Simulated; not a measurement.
## CdSe monolayer: modes against uniaxial strain along a, the zigzag direction, with the width clamped

Aim: how do the optical modes of CdSe monolayer shift and split under this strain?

Method: DFT PBEsol, scalar-relativistic, plane waves, PAW; PAW set soft_1.

Most raw output is cut from this account.

### Step 1. Starting point

The cell holds 2 atoms: 1 Cd and 1 Se. Cell: a = 4.450 Å, b = 4.450 Å, c = 24.400 Å, α = 90.0°, β = 90.0°, γ = 120.0°. Vacuum lies along c. The height across the vacuum is the one that the program set for its solve, not the one typed.

### Step 2. Bringing the structure to rest

Harmonic phonons are second derivatives at a point where the forces vanish, and they are wanted at zero stress, so atoms and cell are relaxed first. The program lengthens the typed cell of 20.0 Å along the normal to 24.4 Å, as its cut-off of the electrostatics needs, and moves no atom.

File input.yaml:

```yaml
crystal:
  lattice:
    - [4.45, 0.0, 0.0]
    - [-2.225, 3.85381, 0.0]
    - [0.0, 0.0, 20.0]
  atoms:
    - { symbol: Cd, position: [0.333333, 0.666667, 0.5075] }
    - { symbol: Se, position: [0.666667, 0.333333, 0.4925] }
  periodic: [true, true, false]
kpoints:
  mp_grid: { grid: [9, 9, 1] }
hamiltonian:
  xc: pbesol
  pseudopotentials: { kind: paw, paw: { folder: soft_1 }, xc_functional: pbe }
scf:
  occupations: { method: gaussian, width: 0.02 }
output:
  forces: true
  stress: true
  eigenvalues: true
  write_density: true
  write_potential: true
  elf: true
  volumetric_format: npy
relax:
  adjacent_minimum: "off"
  f_tol: 0.005
  max_steps: 80
  cell: { stress_2d_tol: 0.02 }
```

The run is started by

```bash
$ dft run input.yaml --threads 4 --pin off --max-ram 16384MiB --backend cpu --events-out ev --progress --plain --runs-dir out
```

Elapsed: 23 s, on 4 threads of Arm Neoverse V1, shared host; peak memory 0.71 GiB; 86 s of CPU time.

The steps of the relaxation:

```
step  energy less that of the first step (eV)  largest force component (eV/Å)  volume (Å³)
   1                                   0.0000                          0.0785       418.45
   2                                  -0.0257                          0.0144       406.99
   3                                  -0.0280                          0.0103       402.13
   4                                  -0.0281                          0.0050       401.63
   5                                  -0.0281                          0.0007       401.96
  6*                                  -0.0278                          0.0007       401.96
```

Relaxation steps marked * repeat the geometry before them on a plane-wave basis chosen anew for their cell, so energy and pressure can jump there.

Forces are held to the 6 operations that the run works with; a distortion that breaks them can't arise in this run.

```csv
cell as run,before,after,change
a (Å),4.450,4.361,-2.0 %
b (Å),4.450,4.361,-2.0 %
```

Final coordinates:

```xyz
2
Lattice="4.3615 0.0000 0.0000 -2.1807 3.7771 0.0000 0.0000 0.0000 24.4000" Properties=species:S:1:pos:R:3
Cd    0.0000    2.5181   10.1475
Se    2.1807    1.2590    9.8525
```

Numbers from this step:

| Property | Result |
| --- | --- |
| gap on the k-mesh | 1.247 eV |
| area per atom | 8.237 Å² |

ELF in the ac plane at fractional y = 0.333, with atoms of Se within 0.2 Å of it. It is the smooth field of the valence electrons, not physical close to the nuclei.

Values, 24 rows by 14 columns, each cell a mean:
```
0.00 0.00 0.00 0.00 0.00 0.00 0.00 0.00 0.00 0.00 0.00 0.00 0.00 0.00
0.00 0.00 0.00 0.00 0.00 0.00 0.00 0.00 0.00 0.00 0.00 0.00 0.00 0.00
0.00 0.00 0.00 0.00 0.00 0.00 0.00 0.00 0.00 0.00 0.00 0.00 0.00 0.00
0.00 0.00 0.00 0.00 0.00 0.00 0.00 0.00 0.00 0.00 0.00 0.00 0.00 0.00
0.00 0.00 0.00 0.00 0.00 0.00 0.00 0.00 0.00 0.00 0.00 0.00 0.00 0.00
0.00 0.00 0.00 0.00 0.00 0.00 0.00 0.00 0.00 0.00 0.00 0.00 0.00 0.00
0.00 0.00 0.00 0.00 0.00 0.00 0.00 0.00 0.00 0.00 0.00 0.00 0.00 0.00
0.00 0.00 0.00 0.00 0.00 0.00 0.00 0.00 0.00 0.00 0.00 0.00 0.00 0.00
0.00 0.00 0.00 0.00 0.00 0.00 0.00 0.00 0.00 0.00 0.00 0.00 0.00 0.00
0.00 0.00 0.00 0.00 0.00 0.00 0.00 0.00 0.00 0.00 0.00 0.00 0.00 0.00
0.00 0.00 0.00 0.00 0.00 0.00 0.00 0.01 0.01 0.01 0.01 0.01 0.01 0.00
0.02 0.01 0.01 0.01 0.02 0.03 0.06 0.10 0.14 0.15 0.14 0.11 0.07 0.04
0.12 0.09 0.08 0.09 0.11 0.20 0.34 0.50 0.58 0.61 0.59 0.53 0.39 0.24
0.26 0.18 0.17 0.18 0.23 0.45 0.67 0.76 0.71 0.65 0.69 0.75 0.72 0.54
0.31 0.17 0.15 0.16 0.25 0.53 0.73 0.73 0.55 0.39 0.48 0.69 0.75 0.63
0.17 0.07 0.05 0.06 0.13 0.35 0.57 0.74 0.80 0.82 0.81 0.76 0.63 0.43
0.03 0.01 0.00 0.01 0.02 0.07 0.16 0.28 0.35 0.38 0.36 0.30 0.19 0.10
0.00 0.00 0.00 0.00 0.00 0.00 0.01 0.03 0.04 0.04 0.04 0.03 0.02 0.01
0.00 0.00 0.00 0.00 0.00 0.00 0.00 0.00 0.00 0.00 0.00 0.00 0.00 0.00
0.00 0.00 0.00 0.00 0.00 0.00 0.00 0.00 0.00 0.00 0.00 0.00 0.00 0.00
0.00 0.00 0.00 0.00 0.00 0.00 0.00 0.00 0.00 0.00 0.00 0.00 0.00 0.00
0.00 0.00 0.00 0.00 0.00 0.00 0.00 0.00 0.00 0.00 0.00 0.00 0.00 0.00
0.00 0.00 0.00 0.00 0.00 0.00 0.00 0.00 0.00 0.00 0.00 0.00 0.00 0.00
0.00 0.00 0.00 0.00 0.00 0.00 0.00 0.00 0.00 0.00 0.00 0.00 0.00 0.00
```
Columns run along a (4.4 Å), rows up along c (24.4 Å). Atoms in or near the plane, at fractional coordinates: Se at (0.67, 0.40).

Electrostatic potential energy in the ac plane at fractional y = 0.333, with atoms of Se within 0.2 Å of it. With pseudopotentials it is smooth inside the atoms' cores, unlike the true potential.

Ten even steps from '_' (-8.1 eV) to '@' (0.4 eV), each cell a mean:
```
@@@@@@@@@@@@@@@@@@@@@@@@@@@@
@@@@@@@@@@@@@@@@@@@@@@@@@@@@
@@@@@@@@@@@@@@@@@@@@@@@@@@@@
@@@@@@@@@@@@@@@@@@@@@@@@@@@@
@@@@@@@@@@@@@@@@@@@@@@@@@@@@
@@@@@@@@@@@@@@@@@@@@@@@@@@@@
@@@@@@@@@@@@@@@@@@@@@@@@@@@@
@@@@@@@@@@@@@@@@@@@@@@@@@@@@
@@@@@@@@@@@@@@@@@@@@@@@@@@@@
@@@@@@@@@@@@@@@@@@@@@@@@@@@@
@@@@@@@@@@@@@@@@@@@@@@@@@@@@
@@@@%%@@@@@@@@@@@@@@@@@@@@@@
%%%%##%%%%%%@@@@@@%%@@@@@@%%
++==--==++++--....::....::++
++++==++++==..__--++==____--
%%%%%%%%%%%%%%##**++++**%%%%
@@@@@@@@@@@@@@@@@@@@@@@@@@@@
@@@@@@@@@@@@@@@@@@@@@@@@@@@@
@@@@@@@@@@@@@@@@@@@@@@@@@@@@
@@@@@@@@@@@@@@@@@@@@@@@@@@@@
@@@@@@@@@@@@@@@@@@@@@@@@@@@@
@@@@@@@@@@@@@@@@@@@@@@@@@@@@
@@@@@@@@@@@@@@@@@@@@@@@@@@@@
@@@@@@@@@@@@@@@@@@@@@@@@@@@@
```
Columns run along a (4.4 Å; values clipped at the 3rd and 97th percentile), rows up along c (24.4 Å). Atoms in or near the plane, at fractional coordinates: Se at (0.67, 0.40).

Valence density in the ac plane at fractional y = 0.333, with atoms of Se within 0.2 Å of it. It is the smooth field of the valence electrons, not physical close to the nuclei.

Ten steps, logarithmic in the rise over the least value, from '0' (0 e/Å³) to '9' (23 e/Å³), each cell a mean:
```
00000000000000
00000000000000
00000000000000
00000000000000
00000000000000
00000000000000
00000000000000
00000000000000
00000000000000
00000000000000
00000000000000
00000000000000
00000000000000
10101112565321
10001124798521
00000001111100
00000000000000
00000000000000
00000000000000
00000000000000
00000000000000
00000000000000
00000000000000
00000000000000
```
Columns run along a (4.4 Å), rows up along c (24.4 Å). Atoms in or near the plane, at fractional coordinates: Se at (0.67, 0.40).

### Step 3. Tight relaxation

Phonons need small forces and stress, so the relaxation is finished with tight tolerances on 9×9×1 k points.

input.yaml, the sections that differ from step 2:

```yaml
crystal:
  lattice:
    - [4.36145681, 0.0, 0.0]
    - [-2.180728405, 3.777132395, 0.0]
    - [0.0, 0.0, 24.4]
  atoms:
    - { symbol: Cd, position: [0.3333333333, 0.6666666667, 0.4158831662] }
    - { symbol: Se, position: [0.6666666667, 0.3333333333, 0.403788965] }
  periodic: [true, true, false]
scf:
  occupations: { method: fixed }
relax:
  adjacent_minimum: "off"
  f_tol: 0.001
  max_steps: 60
  cell: { stress_2d_tol: 0.002 }
# kpoints, hamiltonian, output: as in step 2
```

Wall time 10 s (4 threads); peak memory 0.68 GiB; 37 s of CPU time.

Little changed from the start: no atom moved by 0.005 Å and no cell edge by 0.1 %.

Electrostatic potential energy in the ac plane at fractional y = 0.333, with atoms of Se within 0.2 Å of it. With pseudopotentials it is smooth inside the atoms' cores, unlike the true potential.

Ten even steps from '0' (-8.1 eV) to '9' (0.4 eV), each cell a mean:
```
99999999999999
99999999999999
99999999999999
99999999999999
99999999999999
99999999999999
99999999999999
99999999999999
99999999999999
99999999999999
99999999999999
99899999999999
88788899989998
54345531121125
55455410354003
88888887655688
99999999999999
99999999999999
99999999999999
99999999999999
99999999999999
99999999999999
99999999999999
99999999999999
```
Columns run along a (4.4 Å; values clipped at the 3rd and 97th percentile), rows up along c (24.4 Å). Atoms in or near the plane, at fractional coordinates: Se at (0.67, 0.40).

Valence density in the ac plane at fractional y = 0.333, with atoms of Se within 0.2 Å of it. It is the smooth field of the valence electrons, not physical close to the nuclei.

Ten steps, logarithmic in the rise over the least value, from '_' (0 e/Å³) to '@' (23 e/Å³), each cell a mean:
```
____________________________
____________________________
____________________________
____________________________
____________________________
____________________________
____________________________
____________________________
____________________________
____________________________
____________________________
____________________________
____________________________
..__..__......::++**++--::..
..______....::==##@@%%++::..
______________..........____
____________________________
____________________________
____________________________
____________________________
____________________________
____________________________
____________________________
____________________________
```
Columns run along a (4.4 Å), rows up along c (24.4 Å). Atoms in or near the plane, at fractional coordinates: Se at (0.67, 0.40).

ELF in the ac plane at fractional y = 0.333, with atoms of Se within 0.2 Å of it. It is the smooth field of the valence electrons, not physical close to the nuclei.

Ten even steps from '_' (0.00) to '@' (0.82), each cell a mean:
```
____________________________
____________________________
____________________________
____________________________
____________________________
____________________________
____________________________
____________________________
____________________________
____________________________
____________________________
______________..........____
..........::==**######**==::
--::::::::++%%@@%%##%%@@%%**
--::..::--**%%%%**==++%%@@##
::______..==**%%@@@@@@@@##++
____________..--======--::..
____________________________
____________________________
____________________________
____________________________
____________________________
____________________________
____________________________
```
Columns run along a (4.4 Å), rows up along c (24.4 Å). Atoms in or near the plane, at fractional coordinates: Se at (0.67, 0.40).

The largest force component left is 0.74 meV/Å, within the tolerances set.

### Step 4. Zone-centre response at rest

The force constants come from the linear response of the density to a displacement.

The modes at rest are the reference of the series.

input.yaml, the sections that differ from step 3:

```yaml
output:
  eigenvalues: true
phonons:
  method: dfpt
# crystal, kpoints, hamiltonian, scf: as in step 3
# relax: removed
```

It took 35 s on 4 threads; peak memory 1.2 GiB; 2.2 min of CPU time.

This step gave:

* sum-rule residual before enforcement: 9.00e-5 eV/Å²
* point group: 3m
* highest optical mode at the zone centre (no LO-TO term): 212.7 cm⁻¹
* lowest optical zone-centre mode: 52.43 cm⁻¹

Without the LO-TO term. Patterns of degenerate modes are one choice out of their space. Modes at Γ, with each element's share of the kinetic energy:

| mode | frequency (cm⁻¹) | symmetry | Cd % | Se % |
| --- | --- | --- | --- | --- |
| 1 | 0.0 | acoustic | 59 | 41 |
| 2 | 0.0 | acoustic | 59 | 41 |
| 3 | 0.0 | acoustic | 59 | 41 |
| 4 | 52.4 | A1 | 41 | 59 |
| 5 | 212.7 | E | 41 | 59 |
| 6 | 212.7 | E | 41 | 59 |

Displacements in mode 4 (52.4 cm⁻¹), the largest set to 1:
```
Cd1  0.00  0.00 -0.70
Se2  0.00  0.00  1.00
```

Displacements in mode 5 (212.7 cm⁻¹), the largest set to 1:
```
Cd1  0.00 -0.70  0.00
Se2  0.00  1.00  0.00
```

Before it was imposed, the acoustic sum rule was missed by 9.0e-5 eV/Å². Small misses are needed for a sound result but don't prove that mesh and cutoff are converged. The lowest optical mode is real, 52.4 cm⁻¹.

### Step 5. Relaxation of a member: uniaxial strain of +5 % along a, the zigzag direction, with the width clamped

The cell takes a uniaxial strain of +5 % along a, the zigzag direction, with the width clamped. The cell is held, and the atoms relax in it.

input.yaml, the sections that differ from step 4:

```yaml
crystal:
  lattice:
    - [4.5795296505, 0.0, 0.0]
    - [-2.2897648252, 3.777132395, 0.0]
    - [0.0, 0.0, 24.4]
  atoms:
    - { symbol: Cd, position: [0.3305016334, 0.6610032668, 0.4098329927] }
    - { symbol: Se, position: [0.6694983666, 0.3389967332, 0.4098391385] }
  periodic: [true, true, false]
scf:
  occupations: { method: gaussian, width: 0.02 }
output:
  forces: true
  stress: true
  eigenvalues: true
relax:
  adjacent_minimum: "off"
  f_tol: 0.001
  max_steps: 60
# kpoints, hamiltonian: as in step 4
# phonons: removed
```

Elapsed: 24 s, on 4 threads; peak memory 0.78 GiB.

No atom moved by 0.005 Å in the relaxation.

Numbers from this step:

| Property | Result |
| --- | --- |
| gap on the k-mesh | 0.8701 eV |
| area per atom | 8.649 Å² |

The largest force component left is 0.015 meV/Å.

### Step 6. Modes of this member: uniaxial strain of +5 % along a, the zigzag direction, with the width clamped

The zone-centre modes follow for uniaxial strain of +5 % along a, the zigzag direction, with the width clamped.

input.yaml, the sections that differ from step 5:

```yaml
crystal:
  lattice:
    - [4.5795296505, 0.0, 0.0]
    - [-2.2897648252, 3.777132395, 0.0]
    - [0.0, 0.0, 24.4]
  atoms:
    - { symbol: Cd, position: [0.3299038979, 0.6598077958, 0.4098360656] }
    - { symbol: Se, position: [0.6700961021, 0.3401922042, 0.4098360656] }
  periodic: [true, true, false]
scf:
  occupations: { method: fixed }
output:
  eigenvalues: true
phonons:
  method: dfpt
# kpoints, hamiltonian: as in step 5
# relax: removed
```

Run time: 52 s. Hardware: 4 threads; peak memory 1.3 GiB; 3.3 min of CPU time.

This step gave:

* sum-rule residual before enforcement: 9.22e-5 eV/Å²
* point group: mm2
* highest optical mode at the zone centre (no LO-TO term): 193.0 cm⁻¹
* lowest optical zone-centre mode: 20.96 cm⁻¹

Without the LO-TO term. Patterns of degenerate modes are one choice out of their space. Modes at Γ, with each element's share of the kinetic energy:

```csv
mode,frequency (cm⁻¹),symmetry,Cd %,Se %
1,0.0,acoustic,59,41
2,0.0,acoustic,59,41
3,0.0,acoustic,59,41
4,21.0,B1,41,59
5,189.2,B2,41,59
6,193.0,A1,41,59
```

Displacements in mode 4 (21.0 cm⁻¹), the largest set to 1:
```
Cd1  0.00  0.00 -0.70
Se2  0.00  0.00  1.00
```

Displacements in mode 6 (193.0 cm⁻¹), the largest set to 1:
```
Cd1  0.00 -0.70  0.00
Se2  0.00  1.00  0.00
```

The lowest optical mode is real, 21.0 cm⁻¹, and the highest lies at 193.0 cm⁻¹.

Between step 4 and this run (strain 5 %) the value for the highest optical mode at the zone centre (no LO-TO term) moves from 213 cm⁻¹ to 193 cm⁻¹ (-9 %).

[end of part 1 of 2]

[Logs are printed without paths, hosts, clocks, repeated set-up lines and the standing remarks that a program may print on its own settings, such as how far it seeks lower states.]

[Hosts, paths, dates, database ids (printed as entryN), source tags and the programs' standing remarks are cut or masked in the printed files.]
